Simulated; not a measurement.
# The gap of SnS2/SnS2 (1T multilayer): a ladder of methods and an error budget, part 2 of 2

The study climbs from cheap functionals to G0W0 on SnS2/SnS2 (1T multilayer) and then asks what each convergence step is worth.

Density functionals, hybrids, G0W0, plane waves, PAW. Known limits of the many-body steps: not at the basis limit; coarse mesh for a sheet; no spin-orbit coupling.

So far. Step 4 (PBE+SOC): The gap is that of PBE. Step 5 (HSE06): The gap stands +0.82 eV against PBE.

## 6. G0W0, 6×6×1 mesh, 252 empty bands, screening to 38 eV, PAW set soft_1 files

Now the one-shot GW correction: screening in the RPA, then the self-energy of the levels asked for. This step takes PAW set soft_1 files.

This step: G0W0 on PBE, plane waves, PAW; PAW set soft_1.

input.yaml

```yaml
crystal:
  lattice:
    - [3.6694479733, 0.0, 0.0]
    - [-1.8347239866, 3.1778351627, 0.0]
    - [0.0, 0.0, 40.7]
  atoms:
    - { symbol: Sn, position: [0.0, 0.0, 0.4286956786] }
    - { symbol: S, position: [0.3333333333, 0.6666666667, 0.4650319667] }
    - { symbol: S, position: [0.6666666667, 0.3333333333, 0.3923029132] }
    - { symbol: Sn, position: [0.0, 0.0, 0.5713043214] }
    - { symbol: S, position: [0.3333333333, 0.6666666667, 0.6076970868] }
    - { symbol: S, position: [0.6666666667, 0.3333333333, 0.5349680333] }
  periodic: [true, true, false]
kpoints:
  mp_grid: { grid: [6, 6, 1] }
hamiltonian:
  xc: pbe
  pseudopotentials: { kind: paw, paw: { folder: soft_1 } }
scf:
  occupations: { method: fixed }
gw:
  n_empty_bands: 252
  ecut_chi: 38
  qp_bands: [v2, c2]
  qp_kpoints: band_edges
  screening: { model: contour_deformation }
```

On the command line:

```bash
$ dft run input.yaml --threads 3 --pin off --max-ram 92160MiB --backend cuda --events-out ev --progress --plain --runs-dir out --devices 1 --max-vram 13GiB
```

Numbers of over 12 decimals in the logs are rounded to 6 here.

The program printed:

```text
GPUs: using 1 of 1 available (devices: 1).
[...]
GPU FFT provider: cuFFT
GPU libraries: cuBLAS 13.8.2, cuFFT 12.4.0, cuSOLVER 12.3.4
Crystal: 6 atoms, lattice volume = 474.599 Å³
Basis set: ecut = 420 eV, 9221 PW (Γ)
Bands: 32, of which v1, the nominal top of the filled ones, is band 26 counted from 1 (25 counted from 0)
Symmetry: 12 space group operations
[...]
k-points: 7 of 36
[...]
1    28     -3.7449   -11.8740    -3.0599   -16.0297  0.7572    -2.6157    -2.6491  root
[...]
6    25     -7.1410   -17.9407     2.5283   -15.1893  0.7299    -7.3654    -7.3640  root
     6    26     -7.1410   -17.9407     2.5283   -15.1893  0.7299    -7.3654    -7.3640  root
     6    27     -4.4156   -10.8551    -2.8937   -14.7455  0.7616    -3.3960    -3.4189  root
     6    28     -3.8541   -11.4887    -3.1640   -15.7577  0.7468    -2.7078    -2.7491  root
[key lines of the parts left out:]
SCF converged after 12 iterations
Free energy (F): -15659.033239 eV
Fermi energy:    -6.739319 eV
```

It took 39 s on 1 × NVIDIA H100 80GB HBM3 (shared by 6 runs) with 3 threads of AMD EPYC 7R13 (Zen 3), shared host; peak memory 1.6 GiB.

Numbers from this step:

* bands summed: 278
* plane waves in the screening matrix: 227
* G0W0 gap on the mesh: 2.535 eV
* k of the valence top: 0, 0.1667, 0
* k of the conduction bottom: 0, -0.5, 0
* starting gap on the mesh: 1.520 eV
* least direct G0W0 gap on the computed points: 2.795 eV

The gap on the mesh goes from 1.52 eV to 2.54 eV, a correction of +1.02 eV. Between the two edge states, bare exchange in place of the xc potential would open the gap by 5.92 eV, and correlation takes back 4.91 eV.

## 7. G0W0, 6×6×1 mesh, 631 empty bands, screening to 70 eV, PAW set soft_1 files

Bands and screening cutoff are moved together, since each hides the error of the other.

Edit input.yaml of step 6 so:

```diff
@@ -20,5 +20,6 @@
   occupations: { method: fixed }
+  convergence: { dr2_threshold: 1.0e-10 }
 gw:
-  n_empty_bands: 252
-  ecut_chi: 38
+  n_empty_bands: 631
+  ecut_chi: 70.0
   qp_bands: [v2, c2]
```

The program printed:

```text
GPUs: using 1 of 1 available (devices: 1).
[...]
GPU FFT provider: cuFFT
GPU libraries: cuBLAS 13.8.2, cuFFT 12.4.0, cuSOLVER 12.3.4
Crystal: 6 atoms, lattice volume = 474.599 Å³
Basis set: ecut = 420 eV, 9221 PW (Γ)
Bands: 32, of which v1, the nominal top of the filled ones, is band 26 counted from 1 (25 counted from 0)
Symmetry: 12 space group operations
[...]
k-points: 7 of 36
[...]
GPU buffer pool allocated for 180000 grid points (all kernels)
[...]
SCF iter   1: F=—  HF=-15660.061582 eV  |F-HF|=—  |Δ(HF+E_count)|=         —  Δρ=2.17e-2  dr2=3.57e0  ethr=3.10e-3  ⟨swp⟩=8.0  Hψ=1206  notcnv=0  defer=28
[...]
SCF iter  14: F=-15659.033239 eV  HF=-15659.033239 eV  |F-HF|=7.46e-11  |Δ(HF+E_count)|=  3.07e-10  Δρ=1.01e-7  dr2=5.22e-11  ethr=1.00e-12  ⟨swp⟩=25.4  Hψ=1839  notcnv=0
SCF 1 converged in 14 iterations: F = -15659.033239 eV  dr2 = 5.22e-11
[...]
G₀W₀ screening: q 1/7
[... further progress lines ...]
SCF converged after 14 iterations
Free energy (F): -15659.033239 eV
[...]
Internal energy: -15659.033239 eV  (E = F + TS)
E sigma→0 (E₀):  -15659.033239 eV
Fermi energy:    -6.739415 eV
[...]
--- Band table (eV; the first three rows and the last of 7) ---
  k-point 0: bands = [... 22 lower, -6.9276, -6.9276, -6.8513, -6.8513, -4.5599, -3.9085, -2.9591, -2.9228, ... 2 higher]
  k-point 1: bands = [... 22 lower, -7.6883, -6.9201, -6.8653, -6.7394, -3.9405, -3.7450, -2.1457, -1.9346, ... 2 higher]
  k-point 2: bands = [... 22 lower, -7.4796, -7.0595, -7.0505, -6.8639, -4.8181, -4.5408, -1.9032, -1.7705, ... 2 higher]
  k-point 6: bands = [... 22 lower, -7.7312, -7.7312, -7.1411, -7.1411, -4.4157, -3.8542, -0.9772, -0.9772, ... 2 higher]
[...]
0    25     -6.8513   -18.2897     1.9349   -15.9516  0.7308    -7.2584    -7.2545  root
     0    26     -6.8513   -18.2897     1.9349   -15.9516  0.7308    -7.2584    -7.2545  root
     0    27     -4.5599   -11.5973    -3.0692   -15.2971  0.7739    -3.9231    -3.9294  root
     0    28     -3.9085   -11.8971    -3.2384   -15.8438  0.7629    -3.1896    -3.2002  root
     1    25     -6.8653   -18.1695     1.9906   -15.7627  0.7290    -7.2858    -7.2816  root
     1    26     -6.7394   -18.2538     1.9310   -15.9195  0.7320    -7.1464    -7.1427  root
     1    27     -3.9405   -11.6856    -3.3109   -15.7269  0.7549    -3.1980    -3.2102  root
     1    28     -3.7450   -11.8740    -3.4016   -16.0297  0.7504    -2.9764    -2.9909  root
     2    25     -7.0505   -18.0777     2.0764   -15.5581  0.7259    -7.4989    -7.4937  root
     2    26     -6.8639   -18.2093     1.9911   -15.7942  0.7299    -7.2923    -7.2880  root
     2    27     -4.8181   -10.8860    -3.0833   -14.6102  0.7632    -4.1702    -4.1772  root
     2    28     -4.5408   -10.7292    -3.2432   -14.6351  0.7613    -3.8693    -3.8782  root
     3    25     -7.1597   -18.0579     2.1249   -15.4776  0.7239    -7.6208    -7.6151  root
     3    26     -6.9531   -18.2006     2.0285   -15.7371  0.7285    -7.3928    -7.3881  root
     3    27     -5.2195   -10.7424    -2.9793   -14.3285  0.7653    -4.6071    -4.6128  root
     3    28     -5.0687   -10.8980    -2.9632   -14.4645  0.7648    -4.4596    -4.4655  root
     4    25     -7.2027   -17.7997     2.3011   -14.9912  0.7234    -7.7175    -7.7100  root
     4    26     -6.7833   -18.1591     2.1613   -15.5383  0.7289    -7.2479    -7.2427  root
     4    27     -3.9200   -11.8395    -3.3355   -15.9303  0.7471    -3.1506    -3.1647  root
     4    28     -3.9068   -11.6487    -3.3931   -15.7983  0.7472    -3.1353    -3.1505  root
     5    25     -7.1514   -17.8181     2.2186   -15.1196  0.7239    -7.6377    -7.6312  root
     5    26     -7.0268   -18.0612     2.2684   -15.2991  0.7245    -7.5273    -7.5205  root
     5    27     -4.4238   -11.3333    -3.1455   -15.1726  0.7545    -3.7198    -3.7299  root
     5    28     -4.2593   -11.4151    -3.2505   -15.3849  0.7513    -3.5282    -3.5402  root
     6    25     -7.1411   -17.9407     2.2625   -15.1893  0.7230    -7.6367    -7.6299  root
     6    26     -7.1411   -17.9407     2.2625   -15.1893  0.7230    -7.6367    -7.6299  root
     6    27     -4.4157   -10.8551    -3.2036   -14.7455  0.7557    -3.7193    -3.7289  root
     6    28     -3.8542   -11.4887    -3.4941   -15.7577  0.7402    -3.0618    -3.0793  root
```

It took 62 s on 1 × NVIDIA H100 80GB HBM3 (shared by 6 runs) with 3 threads; peak memory 2.4 GiB; 99 s of CPU time.

This step gave:

| Quantity | Value |
| --- | --- |
| bands summed | 657 |
| plane waves in the screening matrix | 673 |
| q-points in the mesh | 36 |
| G0W0 gap on the mesh | 2.530 eV |
| k of the valence top | 0, 0.1667, 0 |
| k of the conduction bottom | 0, -0.5, 0 |
| starting gap on the mesh | 1.520 eV |
| Z at the valence top | 0.7320 |
| Z at the conduction bottom | 0.7653 |
| least direct G0W0 gap on the computed points | 2.775 eV |

Against the run with 6×6×1 mesh, 252 empty bands, screening to 38 eV, PAW set soft_1 files, the gap moves by −0.005 eV.

Limits: finite bands, cutoff and mesh; coarse mesh for a sheet; no spin-orbit coupling. v1 is the top filled band, c1 the lowest empty one. Levels before and after the correction, in eV, zero at the valence-band top of each column:

```tsv
	conduction bottom	valence top
Kohn-Sham	1.52	0.00
G0W0	2.53	0.00
```

```tsv
	level	occupation	energy (eV)
Kohn-Sham	(0 0.167 0) v2	2	-0.126
Kohn-Sham	(0 0.167 0) v1	2	0.000
Kohn-Sham	(0 0.167 0) c1	0	2.799
Kohn-Sham	(0 0.167 0) c2	0	2.994
Kohn-Sham	(0 -0.5 0) v2	2	-0.420
Kohn-Sham	(0 -0.5 0) v1	2	-0.214
Kohn-Sham	(0 -0.5 0) c1	0	1.520
Kohn-Sham	(0 -0.5 0) c2	0	1.671
G0W0	(0 0.167 0) v2	2	-0.139
G0W0	(0 0.167 0) v1	2	0.000
G0W0	(0 0.167 0) c1	0	3.933
G0W0	(0 0.167 0) c2	0	4.152
G0W0	(0 -0.5 0) v2	2	-0.472
G0W0	(0 -0.5 0) v1	2	-0.245
G0W0	(0 -0.5 0) c1	0	2.530
G0W0	(0 -0.5 0) c2	0	2.677
```

The parts of the quasiparticle energy at the two band edges (eV; QP = start + Σx + Σc − Vxc):

```tsv
run	edge	start	Σx	Σc	Vxc	Z	QP
278 bands	valence top	-6.74	-18.25	2.22	-15.92	0.74	-6.85
278 bands	conduction bottom	-5.22	-10.74	-2.68	-14.33	0.77	-4.32
657 bands	valence top	-6.74	-18.25	1.93	-15.92	0.73	-7.14
657 bands	conduction bottom	-5.22	-10.74	-2.98	-14.33	0.77	-4.61
```

## 8. The ladder

Times are wall times on 1 × NVIDIA H100 80GB HBM3 (shared by 6 runs) with 3 threads of AMD EPYC 7R13 (Zen 3), shared host, good to a factor of about two. G0W0 rows are gaps on the mesh, lowered by the amount that the mesh misses the start's edges, a rough step that assumes the same correction there.

```tsv
level	gap (eV)	least direct gap (eV)	time
PBE	1.52	1.73	9 s
PBE+SOC	1.52	1.74	13 s
HSE06	2.34	2.58	33 s
G0W0@PBE (252 empty bands)	2.53	-	39 s
G0W0@PBE (631 empty bands)	2.53	-	62 s
```

## 9. Adding up the best estimate

```tsv
term	eV	running total (eV)
G0W0 on the mesh, top rung	2.530	2.530
to the limit, by a line in one over the bands through the two top rungs	−0.004	2.526
spin-orbit change, from PBE	+0.001	2.527
```

## 10. Summary of results

| Quantity | Value |
| --- | --- |
| PBE gap | 1.52 eV, indirect |
| HSE06 | 2.34 eV |
| G0W0, top rung on the mesh | 2.53 eV |
| best estimate, G0W0@PBE with spin-orbit change | 2.53 eV |
| GW settings of the top rung | 6×6×1 mesh, 631 empty bands, screening to 70 eV, PAW set soft_1 files |
| known limits | one-shot GW, static lattice; one k mesh, untested; coarse mesh for a sheet |

In words: The best estimate for G0W0@PBE is 2.53 eV, indirect by PBE+SOC, against 1.52 eV at the start (both with spin-orbit coupling). The limit rests on the two highest rungs, unchecked by another pair. Among the functionals HSE06 comes nearest: −0.19 eV from the estimate. All runs took 3 min, 56 % of it in G0W0. The mesh in the plane is coarse for a sheet; gap and any exciton binding can still move on denser ones.

[Paths, hosts, dates, memory and timing lines, banners, echoed tables and standing remarks are left out of the program output.]

[Logs are printed without paths, hosts, clocks, repeated set-up lines and the standing remarks that a program may print on its own settings, such as how far it seeks lower states.]

[Runs of the session that timed out or met a known fault of the program may be left out.]

[Cells called generated may have been cut or substituted from an entry of the Crystallography Open Database or the Materials Project.]

[Hosts, paths, dates, database ids (printed as entryN), source tags and the programs' standing remarks are cut or masked in the printed files.]
